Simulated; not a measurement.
## (10,0) carbon nanotube bundle (120 atoms) under strain

Aim: relax (10,0) carbon nanotube bundle (120 atoms), then change its volume and shape to read moduli from the stress.

Main program and level: unnamed code; Kohn-Sham DFT, PBE+D3(BJ), PAW (set soft_2), plane waves.

**1. The structure**

The cell holds 120 atoms: 120 C. Its edges and angles: a = 11.130 Å, b = 11.130 Å, c = 12.544 Å, α = 90.0°, β = 90.0°, γ = 120.0°. It derives from C (graphene). Graphene sheet (a = 2.46 Å) rolled into a (10,0) tube of diameter 7.83 Å, 3 periods, hexagonal bundle with 3.3 Å between walls; minimised with a classical potential (one cell length free).

**2. Single point at the start**

The forces at the start show how far the geometry lies from a minimum of this functional.

Contents of input.yaml:

```yaml
crystal:
  lattice:
    - [11.13042, 0.0, 0.0]
    - [-5.56521, 9.63923, 0.0]
    - [0.0, 0.0, 12.54398]
  atoms:
    - { symbol: C, position: [0.34999, 0.0, 0.12038] }
    - { symbol: C, position: [0.39614, 0.12548, 0.06532] }
    - { symbol: C, position: [0.40342, 0.23893, 0.12036] }
    - { symbol: C, position: [0.37068, 0.3288, 0.06531] }
    - { symbol: C, position: [0.39614, 0.12548, 0.28703] }
    - { symbol: C, position: [0.40342, 0.23893, 0.23199] }
    - { symbol: C, position: [0.30213, 0.38709, 0.12036] }
    - { symbol: C, position: [0.20375, 0.4075, 0.06533] }
    - { symbol: C, position: [0.37068, 0.3288, 0.28704] }
    - { symbol: C, position: [0.30213, 0.38709, 0.23199] }
    - { symbol: C, position: [0.08496, 0.38709, 0.12036] }
    - { symbol: C, position: [0.95813, 0.3288, 0.06531] }
    - { symbol: C, position: [0.20375, 0.4075, 0.28702] }
    - { symbol: C, position: [0.08496, 0.38709, 0.23199] }
    - { symbol: C, position: [0.83551, 0.23893, 0.12036] }
    - { symbol: C, position: [0.72935, 0.12548, 0.06532] }
    - { symbol: C, position: [0.95813, 0.3288, 0.28704] }
    - { symbol: C, position: [0.83551, 0.23893, 0.23199] }
    - { symbol: C, position: [0.65001, 0.0, 0.12038] }
    - { symbol: C, position: [0.60386, 0.87452, 0.06532] }
    - { symbol: C, position: [0.72935, 0.12548, 0.28703] }
    - { symbol: C, position: [0.65001, 0.0, 0.23197] }
    - { symbol: C, position: [0.59658, 0.76107, 0.12036] }
    - { symbol: C, position: [0.62932, 0.6712, 0.06531] }
    - { symbol: C, position: [0.60386, 0.87452, 0.28703] }
    - { symbol: C, position: [0.59658, 0.76107, 0.23199] }
    - { symbol: C, position: [0.69787, 0.61291, 0.12036] }
    - { symbol: C, position: [0.79625, 0.5925, 0.06533] }
    - { symbol: C, position: [0.62932, 0.6712, 0.28704] }
    - { symbol: C, position: [0.69787, 0.61291, 0.23199] }
    - { symbol: C, position: [0.91504, 0.61291, 0.12036] }
    - { symbol: C, position: [0.04187, 0.6712, 0.06531] }
    - { symbol: C, position: [0.79625, 0.5925, 0.28702] }
    - { symbol: C, position: [0.91504, 0.61291, 0.23199] }
    - { symbol: C, position: [0.16449, 0.76107, 0.12036] }
    - { symbol: C, position: [0.27065, 0.87452, 0.06532] }
    - { symbol: C, position: [0.04187, 0.6712, 0.28704] }
    - { symbol: C, position: [0.16449, 0.76107, 0.23199] }
    - { symbol: C, position: [0.27065, 0.87452, 0.28703] }
    - { symbol: C, position: [0.34999, 0.0, 0.23197] }
    - { symbol: C, position: [0.34999, 0.0, 0.45371] }
    - { symbol: C, position: [0.39614, 0.12548, 0.39865] }
    - { symbol: C, position: [0.40342, 0.23893, 0.45369] }
    - { symbol: C, position: [0.37068, 0.3288, 0.39865] }
    - { symbol: C, position: [0.39614, 0.12548, 0.62037] }
    - { symbol: C, position: [0.40342, 0.23893, 0.56532] }
    - { symbol: C, position: [0.30213, 0.38709, 0.4537] }
    - { symbol: C, position: [0.20375, 0.4075, 0.39867] }
    - { symbol: C, position: [0.37068, 0.3288, 0.62037] }
    - { symbol: C, position: [0.30213, 0.38709, 0.56532] }
    - { symbol: C, position: [0.08496, 0.38709, 0.4537] }
    - { symbol: C, position: [0.95813, 0.3288, 0.39865] }
    - { symbol: C, position: [0.20375, 0.4075, 0.62035] }
    - { symbol: C, position: [0.08496, 0.38709, 0.56532] }
    - { symbol: C, position: [0.83551, 0.23893, 0.45369] }
    - { symbol: C, position: [0.72935, 0.12548, 0.39865] }
    - { symbol: C, position: [0.95813, 0.3288, 0.62037] }
    - { symbol: C, position: [0.83551, 0.23893, 0.56532] }
    - { symbol: C, position: [0.65001, 0.0, 0.45371] }
    - { symbol: C, position: [0.60386, 0.87452, 0.39865] }
    - { symbol: C, position: [0.72935, 0.12548, 0.62037] }
    - { symbol: C, position: [0.65001, 0.0, 0.56531] }
    - { symbol: C, position: [0.59658, 0.76107, 0.45369] }
    - { symbol: C, position: [0.62932, 0.6712, 0.39865] }
    - { symbol: C, position: [0.60386, 0.87452, 0.62037] }
    - { symbol: C, position: [0.59658, 0.76107, 0.56532] }
    - { symbol: C, position: [0.69787, 0.61291, 0.4537] }
    - { symbol: C, position: [0.79625, 0.5925, 0.39867] }
    - { symbol: C, position: [0.62932, 0.6712, 0.62037] }
    - { symbol: C, position: [0.69787, 0.61291, 0.56532] }
    - { symbol: C, position: [0.91504, 0.61291, 0.4537] }
    - { symbol: C, position: [0.04187, 0.6712, 0.39865] }
    - { symbol: C, position: [0.79625, 0.5925, 0.62035] }
    - { symbol: C, position: [0.91504, 0.61291, 0.56532] }
    - { symbol: C, position: [0.16449, 0.76107, 0.45369] }
    - { symbol: C, position: [0.27065, 0.87452, 0.39865] }
    - { symbol: C, position: [0.04187, 0.6712, 0.62037] }
    - { symbol: C, position: [0.16449, 0.76107, 0.56532] }
    [... 36 atom lines left out ...]
    - { symbol: C, position: [0.16449, 0.76107, 0.78703] }
    - { symbol: C, position: [0.27065, 0.87452, 0.73199] }
    - { symbol: C, position: [0.04187, 0.6712, 0.9537] }
    - { symbol: C, position: [0.16449, 0.76107, 0.89866] }
    - { symbol: C, position: [0.27065, 0.87452, 0.9537] }
    - { symbol: C, position: [0.34999, 0.0, 0.89864] }
kpoints:
  mp_grid: { grid: [2, 2, 1] }
hamiltonian:
  xc: pbe
  dispersion: d3bj
scf:
  occupations: { method: fermi_dirac, width: 0.05 }
output:
  forces: true
```

Run with:

```console
> dft run input.yaml --threads 8 --pin off --max-ram 15872MiB --backend cpu --events-out ev --progress --plain --runs-dir out
```

Numbers of over 12 decimals in the logs are rounded to 6 here.

What it wrote:

```text
Warning: the atoms were moved onto the symmetric positions of the space group found under crystal.symmetry.tolerance 1.0e-5 (fractional; no operation is sought that the atoms, as they stand in a round, miss by more than twice it, and no atom is moved by as much as it), and the run uses the moved positions. [...]
[...]
Pseudopotentials: kind: paw
Pseudopotential: C, paw, valence charge 4, recommended cutoff 420 eV (normal), C.paw
[...]
Crystal: 120 atoms, lattice volume = 1345.827 Å³
Basis set: ecut = 420 eV, 26267 PW (Γ), exchange–correlation on 150×150×180 points (8 copies of the dense FFT grid, shifted against one another)
Bands: 360, of which v1, the nominal top of the filled ones, is band 240 counted from 1 (239 counted from 0)
Symmetry: 24 space group operations
Space group: Cmmm (ITA 65), of the structure as read, at distance tolerance 1.1e-4 Å
k-points: 3 of 4
[...]
Initial density: superposition of atomic densities (neutral atoms: chi_scale 0, normalization atom), corrected by the library's trained network
Initial wavefunctions: pseudopotential atomic-orbital guess
[...]
SCF iter   1: F=—  HF=-30107.349457 eV  |F-HF|=—  |Δ(HF+E_count)|=         —  Δρ=4.76e-3  dr2=2.56e-1  ethr=1.77e-3  ⟨swp⟩=7.0  Hψ=4871  notcnv=0  defer=237
preconditioner: auto → LDOS  [insulator: Δε(μ)=0.219 eV  Ē_g=15.383 eV  σ=0.050 eV  W_gap=0.78  n_scr=266 (ndim 8)  ℏωp=22.2 eV  f_vac=0.244  D(μ)=2.91/eV (n_scr^D=2)  ε∞_Penn≈3.1  β→1.0]
SCF iter   2: F=—  HF=-30107.533483 eV  |F-HF|=—  |Δ(HF+E_count)|=   1.84e-1  Δρ=2.78e-3  dr2=3.38e-1  ethr=5.33e-5  ⟨swp⟩=2.0  Hψ=1952  notcnv=0  defer=311
SCF iter   3: F=—  HF=-30107.449043 eV  |F-HF|=—  |Δ(HF+E_count)|=   8.44e-2  Δρ=8.55e-4  dr2=3.80e-2  ethr=5.33e-5  ⟨swp⟩=2.0  Hψ=1391  notcnv=0  defer=311
SCF iter   4: F=—  HF=-30107.438433 eV  |F-HF|=—  |Δ(HF+E_count)|=   1.06e-2  Δρ=2.44e-4  dr2=1.55e-3  ethr=7.91e-6  ⟨swp⟩=2.0  Hψ=1285  notcnv=0  defer=65
automatic band count: iteration 4 solves 278 bands in place of 360: the levels show a gap, and the empty bands left out lie too high to hold charge; the band table lists the bands solved (type scf.n_extra_bands for more)
SCF iter   5: F=—  HF=-30107.437932 eV  |F-HF|=—  |Δ(HF+E_count)|=   5.00e-4  Δρ=3.27e-5  dr2=2.41e-5  ethr=3.22e-7  ⟨swp⟩=2.0  Hψ=1418  notcnv=0  defer=65
SCF iter   6: F=—  HF=-30107.437105 eV  |F-HF|=—  |Δ(HF+E_count)|=   8.27e-4  Δρ=7.53e-6  dr2=7.74e-7  ethr=5.03e-9  ⟨swp⟩=2.0  Hψ=1500  notcnv=0  defer=65
SCF iter   7: F=—  HF=-30107.437105 eV  |F-HF|=—  |Δ(HF+E_count)|=   2.41e-7  Δρ=2.53e-6  dr2=1.37e-7  ethr=2.08e-11  ⟨swp⟩=5.0  Hψ=3363  notcnv=0
SCF iter   8: F=-30107.437105 eV  HF=-30107.437105 eV  |F-HF|=1.31e-9  |Δ(HF+E_count)|=   1.04e-8  Δρ=5.52e-7  dr2=4.04e-9  ethr=2.08e-11  ⟨swp⟩=4.0  Hψ=2801  notcnv=0
SCF 1 converged in 8 iterations: F = -30107.437105 eV  dr2 = 4.04e-9
[...]
SCF converged after 8 iterations
Free energy (F): -30107.437105 eV
Harris-Foulkes:  -30107.437105 eV  (|F-HF|=1.31e-9)
Internal energy: -30107.411843 eV  (E = F + TS)
E sigma→0 (E₀):  -30107.424474 eV
Entropy (-TS):   -0.025262 eV (-0.211 meV/atom)
Fermi energy:    4.779435 eV
--- Per-component energies (eV) ---
[...]
Σ components = -30107.437105   (vs F -30107.437105, Δ=0.00e0)
--- Forces (eV/Å), atoms counted from 1 ---
  atom   1  C      0.22617844    -0.00000000    -0.08003931
  atom   2  C      0.20618259     0.07707509     0.08114156
  atom   3  C      0.18054941     0.12624532    -0.09105040
  atom   4  C      0.14778165     0.17532619     0.08317710
[...]
atom 120  C      0.22617844    -0.00000000     0.08003931
  max |Σ_I F_I| component: 1.01e-15 eV/Å
```

Wall time 16 s (8 threads of Arm Neoverse V2, shared host); peak memory 6.6 GiB; 2 min of CPU time.

The program notes that positions were snapped to a detected symmetry.

The r.m.s. force at the start is 0.14 eV/Å.

**3. Cell and atoms relaxed**

The cell is relaxed with the atoms, since the starting lattice needn't suit this functional.

Contents of input.yaml:

```yaml
crystal:
  lattice:
    - [11.13042, 0.0, 0.0]
    - [-5.56521, 9.63923, 0.0]
    - [0.0, 0.0, 12.54398]
  atoms:
    [... the 120 atom lines of step 2 ...]
kpoints:
  mp_grid: { grid: [2, 2, 1] }
hamiltonian:
  xc: pbe
  dispersion: d3bj
scf:
  occupations: { method: fermi_dirac, width: 0.05 }
output:
  forces: true
relax:
  f_tol: 0.05
  max_steps: 150
  cell: {}
```

What it wrote:

```text
[...]
Crystal: 120 atoms, lattice volume = 1345.827 Å³
Basis set: ecut = 420 eV, 26267 PW (Γ), exchange–correlation on 150×150×180 points (8 copies of the dense FFT grid, shifted against one another)
Bands: 360, of which v1, the nominal top of the filled ones, is band 240 counted from 1 (239 counted from 0)
Symmetry: 24 space group operations
[...]
k-points: 3 of 4
[...]
SCF iter   1: F=—  HF=-30107.349457 eV  |F-HF|=—  |Δ(HF+E_count)|=         —  Δρ=4.76e-3  dr2=2.56e-1  ethr=1.77e-3  ⟨swp⟩=7.0  Hψ=4871  notcnv=0  defer=237
[...]
SCF iter   7: F=—  HF=-30107.437105 eV  |F-HF|=—  |Δ(HF+E_count)|=   2.45e-7  Δρ=2.56e-6  dr2=1.38e-7  ethr=2.08e-11  ⟨swp⟩=5.0  Hψ=3342  notcnv=0
SCF iter   8: F=-30107.437105 eV  HF=-30107.437105 eV  |F-HF|=1.83e-9  |Δ(HF+E_count)|=   1.39e-8  Δρ=5.33e-7  dr2=3.51e-9  ethr=2.08e-11  ⟨swp⟩=4.0  Hψ=2954  notcnv=0
SCF 1 converged in 8 iterations: F = -30107.437105 eV  dr2 = 3.51e-9
[...]
relax step   1: F+E_penalty+E_count = -30107.43710535 eV  Δ(F+E_penalty+E_count) = +0.000e0 eV  max|allowed force component| = 2.288e-1 eV/Å  Δτ_max = 0.0000 Å  P = +11.474 GPa  Ω = 1345.827 Å³  (8 SCF iters, dr2 threshold 1.00e-7 eV, accepted)
[...]
relax step   2: F+E_penalty+E_count = -30109.88133773 eV  Δ(F+E_penalty+E_count) = -2.444e0 eV  max|allowed force component| = 8.256e-2 eV/Å  Δτ_max = 0.0828 Å  P = +3.368 GPa  Ω = 1331.685 Å³  energy of the carried Pulay correction = +3.791e-2 eV  (6 SCF iters, dr2 threshold 1.20e-5 eV, accepted)
[...]
relax step   3: F+E_penalty+E_count = -30109.75209812 eV  Δ(F+E_penalty+E_count) = +1.292e-1 eV  max|allowed force component| = 8.554e-2 eV/Å  Δτ_max = 0.1039 Å  P = -0.699 GPa  Ω = 1419.865 Å³  energy of the carried Pulay correction = -1.921e-1 eV  (8 SCF iters, dr2 threshold 1.20e-5 eV, accepted)
[...]
relax step   4: F+E_penalty+E_count = -30110.02121871 eV  Δ(F+E_penalty+E_count) = -2.691e-1 eV  max|allowed force component| = 1.813e-2 eV/Å  Δτ_max = 0.0677 Å  P = +0.024 GPa  Ω = 1373.021 Å³  energy of the carried Pulay correction = -7.178e-2 eV  (7 SCF iters, dr2 threshold 6.02e-6 eV, accepted)
[...]
relax step   5: F+E_penalty+E_count = -30110.02348433 eV  Δ(F+E_penalty+E_count) = -2.266e-3 eV  max|allowed force component| = 8.361e-3 eV/Å  Δτ_max = 0.0089 Å  P = -0.004 GPa  Ω = 1372.930 Å³  energy of the carried Pulay correction = -7.154e-2 eV  (7 SCF iters, dr2 threshold 1.16e-8 eV, accepted)
relax step   6: F+E_penalty+E_count = -30110.10629320 eV  Δ(F+E_penalty+E_count) = -8.281e-2 eV  max|allowed force component| = 7.679e-3 eV/Å  Δτ_max = 0.0000 Å  P = +0.083 GPa  Ω = 1372.930 Å³  stress off target by 1.45e-1 GPa  SCF on the basis re-selected at this cell (its energy is not comparable with the rows above)  (6 SCF iters)
[...]
relax step   7: F+E_penalty+E_count = -30110.10268349 eV  Δ(F+E_penalty+E_count) = +3.610e-3 eV  max|allowed force component| = 5.647e-3 eV/Å  Δτ_max = 0.0058 Å  P = +0.002 GPa  Ω = 1374.609 Å³  energy of the carried Pulay correction = -4.482e-3 eV  (7 SCF iters, dr2 threshold 5.27e-8 eV, accepted)
[...]
relax step   8: F+E_penalty+E_count = -30110.10652132 eV  Δ(F+E_penalty+E_count) = -3.838e-3 eV  max|allowed force component| = 5.478e-3 eV/Å  Δτ_max = 0.0000 Å  P = +0.004 GPa  Ω = 1374.609 Å³  stress off target by 6.14e-3 GPa  SCF on the basis re-selected at this cell (its energy is not comparable with the rows above)  (5 SCF iters)
[...]
SCF converged after 5 iterations
Free energy (F): -30110.106521 eV
[...]
Internal energy: -30110.086866 eV  (E = F + TS)
E sigma→0 (E₀):  -30110.096694 eV
Entropy (-TS):   -0.019656 eV (-0.164 meV/atom)
Fermi energy:    4.575866 eV
[...]
Σ components = -30110.106521   (vs F -30110.106521, Δ=0.00e0)
--- Forces (eV/Å), atoms counted from 1 ---
  atom   1  C     -0.00174221     0.00000000    -0.00547807
  atom   2  C     -0.00050728    -0.00132067     0.00287647
  atom   3  C     -0.00052951     0.00129623     0.00097945
  atom   4  C     -0.00072321    -0.00080861     0.00061305
[...]
atom 120  C     -0.00174221    -0.00000000     0.00547807
  max |Σ_I F_I| component: 1.21e-17 eV/Å
--- Stress (GPa, compression-positive) ---
        0.002430       0.000000       0.000000
        0.000000       0.006143       0.000000
        0.000000       0.000000       0.003692
  P = ⅓ Tr σ = 0.0041 GPa (0.041 kbar)
--- Relaxed structure (6 steps of the walk, 6 accepted, 2 SCFs on fresh bases) ---
  F+E_penalty+E_count = -30110.10652132 eV   max|allowed force component| = 5.478e-3 eV/Å   (the final SCF, on the basis selected at the relaxed cell)
  cell:  # Å, volume = 1374.6093 Å³
    - [11.068403, 0, 0]
    - [-5.534202, 9.671486, 0]
    - [0, 0, 12.841067]
  atoms:
    - { symbol: C, position: [0.352671, 0, 0.120508] }
    - { symbol: C, position: [0.399313, 0.126260, 0.065190] }
    - { symbol: C, position: [0.407256, 0.240807, 0.120475] }
    - { symbol: C, position: [0.374926, 0.332123, 0.065188] }
[...]
- { symbol: C, position: [0.352671, 0, 0.898509] }
```

Elapsed: 2.3 min, on 8 threads; peak memory 6.8 GiB.

The relaxation converged after 6 steps, with a largest force component of 0.0055 eV/Å.

**4. Single point at the relaxed geometry**

The electronic structure is read at the final geometry, in a run of its own.

Contents of input.yaml:

```yaml
crystal:
  lattice:
    - [11.0684, 0.0, 0.0]
    - [-5.5342, 9.67149, 0.0]
    - [0.0, 0.0, 12.84107]
  atoms:
    - { symbol: C, position: [0.35267, 0.0, 0.12051] }
    - { symbol: C, position: [0.39931, 0.12626, 0.06519] }
    - { symbol: C, position: [0.40726, 0.24081, 0.12047] }
    - { symbol: C, position: [0.37493, 0.33212, 0.06519] }
    - { symbol: C, position: [0.39931, 0.12626, 0.28716] }
    - { symbol: C, position: [0.40726, 0.24081, 0.23188] }
    [... 108 atom lines left out ...]
    - { symbol: C, position: [0.16645, 0.75919, 0.78714] }
    - { symbol: C, position: [0.27305, 0.87374, 0.73186] }
    - { symbol: C, position: [0.0428, 0.66788, 0.95383] }
    - { symbol: C, position: [0.16645, 0.75919, 0.89854] }
    - { symbol: C, position: [0.27305, 0.87374, 0.95383] }
    - { symbol: C, position: [0.35267, 0.0, 0.89851] }
kpoints:
  mp_grid: { grid: [2, 2, 1] }
hamiltonian:
  xc: pbe
  dispersion: d3bj
scf:
  occupations: { method: fermi_dirac, width: 0.05 }
output:
  forces: true
  stress: true
  populations: true
  dos:
    method: { smearing: { sigma: 0.15 } }
    de: 0.1
    projected: { site_lists: { C: [C] } }
  eigenvalues: true
  write_density: true
  write_potential: true
  volumetric_format: npy
```

What it wrote:

```text
[...]
Crystal: 120 atoms, lattice volume = 1374.610 Å³
Basis set: ecut = 420 eV, 26897 PW (Γ), exchange–correlation on 150×150×180 points (8 copies of the dense FFT grid, shifted against one another)
Bands: 360, of which v1, the nominal top of the filled ones, is band 240 counted from 1 (239 counted from 0)
Symmetry: 24 space group operations
[...]
k-points: 3 of 4
[...]
SCF iter   1: F=—  HF=-30110.032893 eV  |F-HF|=—  |Δ(HF+E_count)|=         —  Δρ=3.96e-3  dr2=2.18e-1  ethr=1.77e-3  ⟨swp⟩=7.0  Hψ=4804  notcnv=0  defer=234
[...]
SCF iter   9: F=-30110.106520 eV  HF=-30110.106520 eV  |F-HF|=4.74e-9  |Δ(HF+E_count)|=   3.89e-8  Δρ=7.44e-7  dr2=1.14e-8  ethr=2.08e-11  ⟨swp⟩=26.3  Hψ=12240  notcnv=0
SCF 1 converged in 9 iterations: F = -30110.106520 eV  dr2 = 1.14e-8
[...]
WARN: The output density's exchange-correlation potential varies sharply where the density is thin. Do not read a vacuum level from v_tot or v_xc, or from such a field of the output density. On a cell that repeats whose density bears no net charge and no dipole along the vacuum's axis use v_es (v_loc + v_h of the components); [...]
SCF converged after 9 iterations
Free energy (F): -30110.106520 eV
[...]
Internal energy: -30110.086866 eV  (E = F + TS)
E sigma→0 (E₀):  -30110.096693 eV
Entropy (-TS):   -0.019655 eV (-0.164 meV/atom)
Fermi energy:    4.575938 eV
[...]
--- Forces (eV/Å), atoms counted from 1 ---
  atom   1  C     -0.00191981     0.00000000    -0.00432536
  atom   2  C     -0.00005164    -0.00127676     0.00202252
  atom   3  C     -0.00054128     0.00058728     0.00232319
  atom   4  C     -0.00203454     0.00055190     0.00169014
  atom   5  C     -0.00005164    -0.00127676    -0.00202252
  atom   6  C     -0.00054128     0.00058728    -0.00232319
  atom   7  C      0.00226530    -0.00107298     0.00120961
  atom   8  C      0.00000000     0.00004258    -0.00483567
  atom   9  C     -0.00203454     0.00055190    -0.00169014
  atom  10  C      0.00226530    -0.00107298    -0.00120961
  atom  11  C     -0.00226530    -0.00107298     0.00120961
  atom  12  C      0.00203454     0.00055190     0.00169014
  atom  13  C      0.00000000     0.00004258     0.00483567
  atom  14  C     -0.00226530    -0.00107298    -0.00120961
[...]
atom 119  C     -0.00005164     0.00127676    -0.00202252
  atom 120  C     -0.00191981     0.00000000     0.00432536
  max |Σ_I F_I| component: 1.04e-17 eV/Å
--- Stress (GPa, compression-positive) ---
        0.001467       0.000000      -0.000000
        0.000000       0.007534      -0.000000
       -0.000000      -0.000000       0.002847
  P = ⅓ Tr σ = 0.0039 GPa (0.039 kbar)
--- Band table (eV) ---
[...]
--- Löwdin populations: 120 sites ---
  site symbol       q [e]
     0      C      3.9621
     1      C      3.9611
     2      C      3.9604
[...]
119      C      3.9621
  spilling = 0.009703 (of n_electrons = 480.000000)
```

Run time: 36 s. Hardware: 8 threads; peak memory 6.7 GiB.

The program notes that the exchange-correlation potential is rough where the density is thin.

Numbers from this run:

| Item | Value |
| --- | --- |
| free energy | -30110.1065 eV |
| free energy per atom | -250.9176 eV/atom |
| SCF cycles | 9 |
| pressure | 0.00395 GPa |
| r.m.s. force component | 0.00182 eV/Å |
| longest force | 0.00484 eV/Å |
| Fermi energy | 4.576 eV |
| levels partly filled by over 2 per cent | 2 |
| spilling of the projection | 0.009703 |

[end of part 1 of 2]

[Logs are printed without paths, hosts, clocks, repeated set-up lines and the standing remarks that a program may print on its own settings, such as how far it seeks lower states.]

[Hosts, paths, dates, database ids (printed as entryN), source tags and the programs' standing remarks are cut or masked in the printed files.]
